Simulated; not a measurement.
**Os/BeO/Ir: conductance against the thickness of the layer**

How fast does the current through Os/BeO/Ir fall with each added layer? The lower electrode is Os hcp(0001), the upper one Ir fcc(111); the barrier is BeO wurtzite(0001) (whole bilayers). In the first transport cell, after relaxation, the nearest pair of electrode and barrier is Os–O at 2.15 Å, along the normal, at the lower face and Ir–Be at 2.49 Å, along the normal, at the upper one. All share a net of side 2.73 Å, which strains the lower electrode by -0.7 %, the upper one by -0.2 % and the barrier by +0.7 %, against typed lattice constants near PBE's. The first steps treat the bulk electrodes alone.

Calculated with an electronic-structure code; PBE DFT, plane waves, PAW files, in the first sound run; inputs show where later runs differ.

## Step 1: The starting structure

The structure is hexagonal, space group P6_3/mmc (No. 194). The conventional cell has a = 2.730 Å, b = 2.730 Å, c = 4.372 Å, α = 90.00°, β = 90.00°, γ = 120.00°. Os has 12 Os at 2.70 to 2.73 Å nearest.

As a file:

```cif
data_structure
_symmetry_space_group_name_H-M 'P6_3/mmc'
_symmetry_Int_Tables_number 194
_cell_length_a 2.7300
_cell_length_b 2.7300
_cell_length_c 4.3721
_cell_angle_alpha 90.000
_cell_angle_beta 90.000
_cell_angle_gamma 120.000
_cell_volume 28.22
loop_
_atom_site_label
_atom_site_type_symbol
_atom_site_symmetry_multiplicity
_atom_site_Wyckoff_symbol
_atom_site_fract_x
_atom_site_fract_y
_atom_site_fract_z
_atom_site_occupancy
Os1 Os 2 d 0.33333 0.66667 0.75000 1
```

## Step 2: Layer spacing of the electrode, 2 atoms, electrode Os hcp(0001)

The electrode is held to the junction's net and relaxed along the normal; its spacing is used for the ideal lead layers.

input.yaml reads:

```yaml
crystal:
  lattice:
    - [2.73, 0.0, 0.0]
    - [-1.365, 2.3642493523, 0.0]
    - [0.0, 0.0, 4.3721454545]
  atoms:
    - { symbol: Os, position: [0.0, 0.0, 0.0] }
    - { symbol: Os, position: [0.3333333333, 0.6666666667, 0.5] }
kpoints:
  mp_grid: { grid: [18, 18, 7] }
scf:
  occupations: { method: fermi_dirac, width: 0.1 }
  max_iter: 150
hamiltonian:
  xc: pbe
relax:
  f_tol: 0.01
  max_steps: 40
  cell: { fix: [a, b, angles] }
```

Command:

```bash
> dft run input.yaml --threads 4 --pin off --max-ram 10240MiB --backend cpu --events-out ev --progress --plain --runs-dir out
```

Numbers of over 12 decimals in the logs are rounded to 6 here.

Log:

```text
Engine: dft, x86_64-unknown-linux-gnu
Pseudopotentials: kind: paw
Pseudopotential: Os, paw, valence charge 16, recommended cutoff 420 eV (normal), Os.paw
Functional definition: PBE
  parameter kappa = 0.804
  parameter beta = 0.066725
  exchange = pbe_x(kappa = kappa, mu = beta*pi^2/3)
  correlation = pbe_c(beta = beta)
Crystal: 2 atoms, lattice volume = 28.220 Å³
Basis set: ecut = 420 eV, 549 PW (Γ), exchange–correlation on 40×40×60 points (8 copies of the dense FFT grid, shifted against one another)
Bands: 20, of which v1, the nominal top of the filled ones, is band 16 counted from 1 (15 counted from 0)
Symmetry: 24 space group operations
Space group: P63/mmc (ITA 194), of the structure as read, at distance tolerance 3.0e-5 Å
k-points: 148 of 2268
Non-local potential: Os, projectors of the file, l = 0: 3, l = 1: 2, l = 2: 2, l = 3: 1
PAW form: soft (Blöchl's): semilocal exchange-correlation on the pseudo side does not see the compensation charge
PAW one-centre angular grid: Os, 590 points (default); XC on 64 Gauss nodes
Initial density: superposition of atomic densities (neutral atoms: chi_scale 0, normalization atom), corrected by the library's trained network
Initial wavefunctions: pseudopotential atomic-orbital guess
Functional: x = pbe(κ = 0.804, μ = 0.219515), c = pbe(β = 0.066725)
SCF iter   1: F=—  HF=-22769.097244 eV  |F-HF|=—  |Δ(HF+E_count)|=         —  Δρ=8.94e-3  dr2=7.61e-3  ethr=1.77e-3  ⟨swp⟩=4.6  Hψ=11516  notcnv=0
preconditioner: auto → none  [metal: Δε(μ)=0.013 eV  Ē_g=6.794 eV  σ=0.100 eV  W_gap=0.03  n_scr=8 (ndim 8)  ℏωp=28.0 eV  f_vac=0.000  D(μ)=1.29/eV (n_scr^D=10)  sad-step TF]
SCF iter   2: F=—  HF=-22769.100557 eV  |F-HF|=—  |Δ(HF+E_count)|=   3.31e-3  Δρ=5.26e-3  dr2=2.60e-3  ethr=2.38e-5  ⟨swp⟩=2.0  Hψ=5091  notcnv=0
SCF iter   3: F=—  HF=-22769.102116 eV  |F-HF|=—  |Δ(HF+E_count)|=   1.56e-3  Δρ=2.33e-4  dr2=7.78e-6  ethr=8.13e-6  ⟨swp⟩=2.0  Hψ=4160  notcnv=0
SCF iter   4: F=—  HF=-22769.102097 eV  |F-HF|=—  |Δ(HF+E_count)|=   1.90e-5  Δρ=4.57e-5  dr2=2.58e-7  ethr=2.43e-8  ⟨swp⟩=2.1  Hψ=4277  notcnv=0
iter 5 did not close the SCF: its close was put off for the readings that it lacked (scf_convergence_deferred on its scf_iter line)
SCF iter   5: F=-22769.102097 eV  HF=-22769.102097 eV  |F-HF|=8.88e-10  |Δ(HF+E_count)|=   5.80e-8  Δρ=5.06e-6  dr2=3.73e-9  ethr=8.07e-10  ⟨swp⟩=2.0  Hψ=4258  notcnv=0
SCF iter   6: F=-22769.102097 eV  HF=-22769.102097 eV  |F-HF|=9.09e-11  |Δ(HF+E_count)|=  3.86e-10  Δρ=1.14e-6  dr2=1.81e-10  ethr=1.17e-11  ⟨swp⟩=1.6  Hψ=9342  notcnv=0
SCF 1 converged in 6 iterations: F = -22769.102097 eV  dr2 = 1.81e-10
  greatest PAW one-centre occupation: 1.000 electrons in one spin orbital (limit 2), on the Os atom at site 1 (counted from 0), in its partial waves of l = 0
relax step   1: F+E_penalty+E_count = -22769.10209707 eV  Δ(F+E_penalty+E_count) = +0.000e0 eV  max|allowed force component| = 6.014e-17 eV/Å  Δτ_max = 0.0000 Å  P = +4.792 GPa  Ω = 28.220 Å³  fix = [a, b, alpha, beta, gamma]  reactions: a +7.430, b +7.430 GPa  (6 SCF iters, dr2 threshold 1.00e-7 eV, accepted)
Crystal: 2 atoms, lattice volume = 28.175 Å³
Initial density: handed on by an earlier stage of this run
Initial wavefunctions: those handed on with the density
iter 1 solved again at ethr=7.19e-9 eV; its pass at ethr=3.10e-3 eV (dr2=2.30e-6 eV) is discarded
SCF iter   1: F=—  HF=-22769.102100 eV  |F-HF|=—  |Δ(HF+E_count)|=         —  Δρ=1.58e-4  dr2=5.28e-6  ethr=7.19e-9  ⟨swp⟩=3.0  Hψ=16137  notcnv=0
eigensolver tolerance schedule calibrated: the retry pair's looser diagonalisation under-reported the residual by θ = 0.56 (0.10/decade); ethr = c·dr2/N_el runs at the constant in force after the calibration composes with the one it found (an armed cap, an earlier calibration), c = 1.0e-1
preconditioner: auto → none  [metal: Δε(μ)=0.004 eV  Ē_g=6.797 eV  σ=0.100 eV  W_gap=0.01  n_scr=8 (ndim 8)  ℏωp=28.0 eV  f_vac=0.000  D(μ)=1.30/eV (n_scr^D=10)]
SCF iter   2: F=—  HF=-22769.102076 eV  |F-HF|=—  |Δ(HF+E_count)|=   2.41e-5  Δρ=6.21e-5  dr2=5.27e-7  ethr=7.19e-9  ⟨swp⟩=2.2  Hψ=4417  notcnv=0
iter 3 did not close the SCF: its close was put off for the readings that it lacked (scf_convergence_deferred on its scf_iter line)
SCF iter   3: F=-22769.102076 eV  HF=-22769.102076 eV  |F-HF|=7.61e-9  |Δ(HF+E_count)|=   2.24e-8  Δρ=1.35e-5  dr2=1.57e-8  ethr=1.64e-9  ⟨swp⟩=2.3  Hψ=3969  notcnv=0
iter 4 did not close the SCF: its close was put off for the readings that it lacked (scf_convergence_deferred on its scf_iter line)
SCF iter   4: F=-22769.102076 eV  HF=-22769.102076 eV  |F-HF|=2.55e-11  |Δ(HF+E_count)|=   8.52e-9  Δρ=1.05e-6  dr2=8.47e-11  ethr=4.89e-11  ⟨swp⟩=2.1  Hψ=4749  notcnv=0
iter 5 did not close the SCF: its close was put off for the readings that it lacked (scf_convergence_deferred on its scf_iter line)
SCF iter   5: F=-22769.102076 eV  HF=-22769.102076 eV  |F-HF|=7.28e-12  |Δ(HF+E_count)|=  4.37e-11  Δρ=1.87e-7  dr2=6.69e-12  ethr=1.00e-12  ⟨swp⟩=2.0  Hψ=4060  notcnv=0
SCF iter   6: F=-22769.102076 eV  HF=-22769.102076 eV  |F-HF|=7.28e-12  |Δ(HF+E_count)|=    0.00e0  Δρ=2.59e-8  dr2=6.98e-14  ethr=1.00e-12  ⟨swp⟩=1.0  Hψ=6512  notcnv=0
SCF 2 converged in 6 iterations: F = -22769.102076 eV  dr2 = 6.98e-14
relax step   2: F+E_penalty+E_count = -22769.10207634 eV  Δ(F+E_penalty+E_count) = +2.073e-5 eV  max|allowed force component| = 2.359e-16 eV/Å  Δτ_max = 0.0000 Å  P = +5.468 GPa  Ω = 28.175 Å³  energy of the carried Pulay correction = +2.615e-5 eV  fix = [a, b, alpha, beta, gamma]  (6 SCF iters, dr2 threshold 2.00e-7 eV, rejected (line search))
Crystal: 2 atoms, lattice volume = 28.203 Å³
iter 1 solved again at ethr=2.84e-9 eV; its pass at ethr=3.10e-3 eV (dr2=9.10e-7 eV) is discarded
SCF iter   1: F=—  HF=-22769.102155 eV  |F-HF|=—  |Δ(HF+E_count)|=         —  Δρ=9.90e-5  dr2=2.09e-6  ethr=2.84e-9  ⟨swp⟩=3.0  Hψ=16147  notcnv=0
preconditioner: auto → none  [metal: Δε(μ)=0.010 eV  Ē_g=6.787 eV  σ=0.100 eV  W_gap=0.03  n_scr=8 (ndim 8)  ℏωp=28.0 eV  f_vac=0.000  D(μ)=1.29/eV (n_scr^D=10)]
SCF iter   2: F=—  HF=-22769.102132 eV  |F-HF|=—  |Δ(HF+E_count)|=   2.31e-5  Δρ=3.92e-5  dr2=2.08e-7  ethr=2.84e-9  ⟨swp⟩=2.1  Hψ=4299  notcnv=0
SCF iter   3: F=—  HF=-22769.102132 eV  |F-HF|=—  |Δ(HF+E_count)|=   1.02e-8  Δρ=8.57e-6  dr2=6.36e-9  ethr=6.50e-10  ⟨swp⟩=2.2  Hψ=3944  notcnv=0
SCF iter   4: F=—  HF=-22769.102132 eV  |F-HF|=—  |Δ(HF+E_count)|=   3.30e-9  Δρ=6.88e-7  dr2=3.95e-11  ethr=1.99e-11  ⟨swp⟩=2.2  Hψ=4869  notcnv=0
iter 5 did not close the SCF: its close was put off for the readings that it lacked (scf_convergence_deferred on its scf_iter line)
SCF iter   5: F=-22769.102132 eV  HF=-22769.102132 eV  |F-HF|=3.64e-12  |Δ(HF+E_count)|=    0.00e0  Δρ=1.36e-7  dr2=3.32e-12  ethr=1.00e-12  ⟨swp⟩=1.0  Hψ=2962  notcnv=0
SCF iter   6: F=-22769.102132 eV  HF=-22769.102132 eV  |F-HF|=7.28e-12  |Δ(HF+E_count)|=  3.64e-12  Δρ=1.62e-8  dr2=2.91e-14  ethr=1.00e-12  ⟨swp⟩=3.9  Hψ=11872  notcnv=0
SCF 3 converged in 6 iterations: F = -22769.102132 eV  dr2 = 2.91e-14
relax step   3: F+E_penalty+E_count = -22769.10213170 eV  Δ(F+E_penalty+E_count) = -3.463e-5 eV  max|allowed force component| = 6.476e-17 eV/Å  Δτ_max = 0.0000 Å  P = +5.041 GPa  Ω = 28.203 Å³  energy of the carried Pulay correction = +9.671e-6 eV  fix = [a, b, alpha, beta, gamma]  reactions: a +7.563, b +7.563 GPa  (6 SCF iters, accepted)
Initial wavefunctions: pseudopotential atomic-orbital guess (no wavefunctions were taken with the density)
iter 1 solved again at ethr=7.16e-9 eV; its pass at ethr=3.10e-3 eV (dr2=2.29e-6 eV) is discarded
SCF iter   1: F=—  HF=-22769.102145 eV  |F-HF|=—  |Δ(HF+E_count)|=         —  Δρ=2.15e-6  dr2=2.06e-10  ethr=7.16e-9  ⟨swp⟩=3.3  Hψ=20719  notcnv=0
SCF iter   2: F=—  HF=-22769.102122 eV  |F-HF|=—  |Δ(HF+E_count)|=   2.26e-5  Δρ=1.23e-6  dr2=6.47e-11  ethr=1.00e-12  ⟨swp⟩=2.9  Hψ=6207  notcnv=0
iter 3 did not close the SCF: its close was put off for the readings that it lacked (scf_convergence_deferred on its scf_iter line)
SCF iter   3: F=-22769.102122 eV  HF=-22769.102122 eV  |F-HF|=3.64e-12  |Δ(HF+E_count)|=  2.55e-11  Δρ=1.32e-7  dr2=1.89e-12  ethr=1.00e-12  ⟨swp⟩=1.0  Hψ=2960  notcnv=0
iter 4 did not close the SCF: its close was put off for the readings that it lacked (scf_convergence_deferred on its scf_iter line)
SCF iter   4: F=-22769.102122 eV  HF=-22769.102122 eV  |F-HF|=7.28e-12  |Δ(HF+E_count)|=  7.28e-12  Δρ=4.93e-8  dr2=1.91e-13  ethr=1.00e-12  ⟨swp⟩=1.0  Hψ=2960  notcnv=0
iter 5 did not close the SCF: its close was put off for the readings that it lacked (scf_convergence_deferred on its scf_iter line)
SCF iter   5: F=-22769.102122 eV  HF=-22769.102122 eV  |F-HF|=7.28e-12  |Δ(HF+E_count)|=    0.00e0  Δρ=1.09e-8  dr2=1.06e-14  ethr=1.00e-12  ⟨swp⟩=1.0  Hψ=2960  notcnv=0
iter 6 did not close the SCF: its close was put off for the readings that it lacked (scf_convergence_deferred on its scf_iter line)
SCF iter   6: F=-22769.102122 eV  HF=-22769.102122 eV  |F-HF|=3.64e-12  |Δ(HF+E_count)|=  7.28e-12  Δρ=1.45e-9  dr2=4.37e-16  ethr=1.00e-12  ⟨swp⟩=1.0  Hψ=2960  notcnv=0
SCF iter   7: F=-22769.102122 eV  HF=-22769.102122 eV  |F-HF|=1.09e-11  |Δ(HF+E_count)|=  3.64e-12  Δρ=2.96e-10  dr2=5.68e-18  ethr=1.00e-12  ⟨swp⟩=2.0  Hψ=7258  notcnv=0
SCF 4 converged in 7 iterations: F = -22769.102122 eV  dr2 = 5.68e-18
relax step   4: F+E_penalty+E_count = -22769.10212233 eV  Δ(F+E_penalty+E_count) = +9.364e-6 eV  max|allowed force component| = 4.626e-17 eV/Å  Δτ_max = 0.0000 Å  P = +5.042 GPa  Ω = 28.203 Å³  fix = [a, b, alpha, beta, gamma]  reactions: a +7.563, b +7.563 GPa  stress off target by 8.23e-4 GPa on what of the cell is left free  SCF on the basis re-selected at this cell (its energy is not comparable with the rows above)  (7 SCF iters)
basis re-selected at this cell: Δ(F+E_penalty+E_count) = +9.364e-6 eV, ΔP = +0.001 GPa vs the last step (what re-selecting the basis moved, of the pressure what is left beyond the Pulay correction that the steps carried, after the strain that the cell walked since its last selection, with what the two solves' SCF thresholds leave and, on support functions, any second-order correction that the steps lacked; it is no m [...]
SCF converged after 7 iterations
Free energy (F): -22769.102122 eV
Harris-Foulkes:  -22769.102122 eV  (|F-HF|=1.09e-11)
Internal energy: -22769.059951 eV  (E = F + TS)
E sigma→0 (E₀):  -22769.081037 eV
Entropy (-TS):   -0.042171 eV (-21.086 meV/atom)
Fermi energy:    25.791812 eV
--- Per-component energies (eV) ---
  E_band       = -136.727572
  E_kinetic    = 1124.184890
  E_local      = -1581.462896  (includes V_loc(G=0)·N_el)
  E_nonlocal   = -3.877604
  E_hartree    = 655.999134
  E_xc         = -533.793877
  E_vxc        = -568.643210  (∫ρ·V_xc dr)
  E_paw        = -18023.572502  (= ΣΔE_a)
  E_vpaw       = -418.926836  (= ΣTr[D̂ρ^β])
  E_aug_tail   = -0.000184  (compensation charges beyond the density's cutoff)
  E_ewald      = -4406.536912
  E_smearing   = -0.042171  (= −TS)
  E_closure    = -0.000000  (closes the sum)
  Σ components = -22769.102122   (vs F -22769.102122, Δ=0.00e0)
--- Forces (eV/Å), atoms counted from 1 ---
  atom   1  Os     0.00000000    -0.00000000    -0.00000000
  atom   2  Os     0.00000000     0.00000000     0.00000000
  max |Σ_I F_I| component: 0.00e0 eV/Å
--- Stress (GPa, compression-positive) ---
        7.563224      -0.000000       0.000000
       -0.000000       7.563224      -0.000000
        0.000000      -0.000000      -0.000823
  P = ⅓ Tr σ = 5.0419 GPa (50.419 kbar)
--- Relaxed structure (3 steps of the walk, 2 accepted, 1 SCFs on fresh bases) ---
  F+E_penalty+E_count = -22769.10212233 eV   max|allowed force component| = 4.626e-17 eV/Å   (the final SCF, on the basis selected at the relaxed cell)
  cell:  # Å, volume = 28.2031 Å³
    - [2.730000, 0, 0.0]
    - [-1.365000, 2.364249, 0.0]
    - [0.0, 0.0, 4.369590]
  atoms:
    - { symbol: Os, position: [9.251858539620032e-18, -5.0885221963063393e-17, 0.0] }
    - { symbol: Os, position: [0.333333, 0.666667, 0.500000] }
```

Wall time 9.8 s (4 threads of Intel Xeon at 2.50GHz (Skylake/Cascade Lake), shared host); peak memory 0.41 GiB.

Little changed from the start: no atom moved by 0.005 Å and no cell edge by 0.1 %.

Numbers from this step:

```
free energy  : -22769.1021 eV
Fermi energy : 25.79 eV
pressure     : 5.042 GPa
```

## Step 3: The strained electrode, 3 atoms, electrode Ir fcc(111)

System of this step: Ir. The structure is trigonal, space group R-3m (No. 166). The conventional cell has a = 2.730 Å, b = 2.730 Å, c = 6.714 Å, α = 90.00°, β = 90.00°, γ = 120.00°. Nearest to Ir lie 12 Ir at 2.73 to 2.74 Å.

The electrode is held to the junction's net and relaxed along the normal; its spacing is used for the ideal lead layers.

input.yaml, the sections that differ from step 2:

```yaml
crystal:
  lattice:
    - [2.73, 0.0, 0.0]
    - [-1.365, 2.3642493523, 0.0]
    - [0.0, 0.0, 6.7141873645]
  atoms:
    - { symbol: Ir, position: [0.0, 0.0, 0.0] }
    - { symbol: Ir, position: [0.3333333333, 0.6666666667, 0.3333333333] }
    - { symbol: Ir, position: [0.6666666667, 0.3333333333, 0.6666666667] }
kpoints:
  mp_grid: { grid: [18, 18, 5] }
# scf, hamiltonian, relax: as in step 2
```

Log:

```text
[...]
Crystal: 3 atoms, lattice volume = 43.336 Å³
Basis set: ecut = 420 eV, 857 PW (Γ), exchange–correlation on 40×40×90 points (8 copies of the dense FFT grid, shifted against one another)
Bands: 31, of which v1, the nominal top of the filled ones, is band 26 counted from 1 (25 counted from 0)
Symmetry: 36 space group operations
[...]
k-points: 165 of 1620
[...]
SCF iter   1: F=—  HF=-35805.970121 eV  |F-HF|=—  |Δ(HF+E_count)|=         —  Δρ=3.91e-3  dr2=9.05e-4  ethr=1.77e-3  ⟨swp⟩=4.9  Hψ=17118  notcnv=0
[...]
SCF iter   6: F=-35805.975180 eV  HF=-35805.975180 eV  |F-HF|=2.26e-10  |Δ(HF+E_count)|=   4.27e-9  Δρ=1.55e-6  dr2=6.99e-10  ethr=2.13e-11  ⟨swp⟩=1.9  Hψ=15854  notcnv=0
SCF 1 converged in 6 iterations: F = -35805.975180 eV  dr2 = 6.99e-10
[...]
relax step   1: F+E_penalty+E_count = -35805.97517996 eV  Δ(F+E_penalty+E_count) = +0.000e0 eV  max|allowed force component| = 2.792e-27 eV/Å  Δτ_max = 0.0000 Å  P = +1.515 GPa  Ω = 43.336 Å³  fix = [a, b, alpha, beta, gamma]  reactions: a +2.117, b +2.117 GPa  (6 SCF iters, dr2 threshold 1.00e-7 eV, accepted)
Crystal: 3 atoms, lattice volume = 43.389 Å³
[...]
SCF iter   6: F=-35805.975117 eV  HF=-35805.975117 eV  |F-HF|=1.46e-11  |Δ(HF+E_count)|=  2.91e-11  Δρ=3.18e-8  dr2=2.03e-13  ethr=1.00e-12  ⟨swp⟩=1.0  Hψ=10890  notcnv=0
SCF 2 converged in 6 iterations: F = -35805.975117 eV  dr2 = 2.03e-13
relax step   2: F+E_penalty+E_count = -35805.97511708 eV  Δ(F+E_penalty+E_count) = +6.289e-5 eV  max|allowed force component| = 3.025e-28 eV/Å  Δτ_max = 0.0000 Å  P = +1.090 GPa  Ω = 43.389 Å³  energy of the carried Pulay correction = -2.693e-5 eV  fix = [a, b, alpha, beta, gamma]  (6 SCF iters, dr2 threshold 2.43e-7 eV, rejected (line search))
Crystal: 3 atoms, lattice volume = 43.356 Å³
[...]
SCF iter   6: F=-35805.975189 eV  HF=-35805.975189 eV  |F-HF|=1.46e-11  |Δ(HF+E_count)|=  7.28e-12  Δρ=2.13e-8  dr2=8.48e-14  ethr=1.00e-12  ⟨swp⟩=3.8  Hψ=20015  notcnv=0
SCF 3 converged in 6 iterations: F = -35805.975189 eV  dr2 = 8.48e-14
relax step   3: F+E_penalty+E_count = -35805.97518903 eV  Δ(F+E_penalty+E_count) = -9.071e-6 eV  max|allowed force component| = 2.524e-29 eV/Å  Δτ_max = 0.0000 Å  P = +1.356 GPa  Ω = 43.356 Å³  energy of the carried Pulay correction = -1.001e-5 eV  fix = [a, b, alpha, beta, gamma]  reactions: a +2.035, b +2.035 GPa  (6 SCF iters, accepted)
[...]
SCF iter   7: F=-35805.975203 eV  HF=-35805.975203 eV  |F-HF|=2.18e-11  |Δ(HF+E_count)|=  2.91e-11  Δρ=1.74e-10  dr2=3.45e-18  ethr=1.00e-12  ⟨swp⟩=1.0  Hψ=10897  notcnv=0
SCF 4 converged in 7 iterations: F = -35805.975203 eV  dr2 = 3.45e-18
relax step   4: F+E_penalty+E_count = -35805.97520267 eV  Δ(F+E_penalty+E_count) = -1.364e-5 eV  max|allowed force component| = 1.851e-28 eV/Å  Δτ_max = 0.0000 Å  P = +1.356 GPa  Ω = 43.356 Å³  fix = [a, b, alpha, beta, gamma]  reactions: a +2.035, b +2.035 GPa  stress off target by 1.92e-3 GPa on what of the cell is left free  SCF on the basis re-selected at this cell (its energy is not comparable with the rows above)  (7 SCF iters)
basis re-selected at this cell: Δ(F+E_penalty+E_count) = -1.364e-5 eV, ΔP = -0.001 GPa vs the last step (what re-selecting the basis moved, of the pressure what is left beyond the Pulay correction that the steps carried, after the strain that the cell walked since its last selection, with what the two solves' SCF thresholds leave and, on support functions, any second-order correction that the steps lacked; it is no m [...]
SCF converged after 7 iterations
Free energy (F): -35805.975203 eV
[...]
Internal energy: -35805.882355 eV  (E = F + TS)
E sigma→0 (E₀):  -35805.928779 eV
Entropy (-TS):   -0.092848 eV (-30.949 meV/atom)
Fermi energy:    25.133082 eV
[...]
--- Stress (GPa, compression-positive) ---
        2.034695       0.000000       0.000000
        0.000000       2.034695       0.000000
        0.000000       0.000000      -0.001923
  P = ⅓ Tr σ = 1.3558 GPa (13.558 kbar)
--- Relaxed structure (3 steps of the walk, 2 accepted, 1 SCFs on fresh bases) ---
[...]
cell:  # Å, volume = 43.3557 Å³
    - [2.730000, 0, 0]
    - [-1.365000, 2.364249, 0]
    - [0, 0, 6.717237]
  atoms:
    - { symbol: Ir, position: [0, 0.0, 0] }
    - { symbol: Ir, position: [0.333333, 0.666667, 0.333333] }
    - { symbol: Ir, position: [0.666667, 0.333333, 0.666667] }
```

Run time: 20 s. Hardware: 4 threads; peak memory 0.49 GiB.

Little changed from the start: no atom moved by 0.005 Å and no cell edge by 0.1 %.

This step gave:

```yaml
free_energy: -35805.9752 eV
fermi_energy: 25.13 eV
pressure: 1.356 GPa
```

[end of part 1 of 5]

[Logs are printed without paths, hosts, clocks, repeated set-up lines and the standing remarks that a program may print on its own settings, such as how far it seeks lower states.]

[Hosts, paths, dates, database ids (printed as entryN), source tags and the programs' standing remarks are cut or masked in the printed files.]
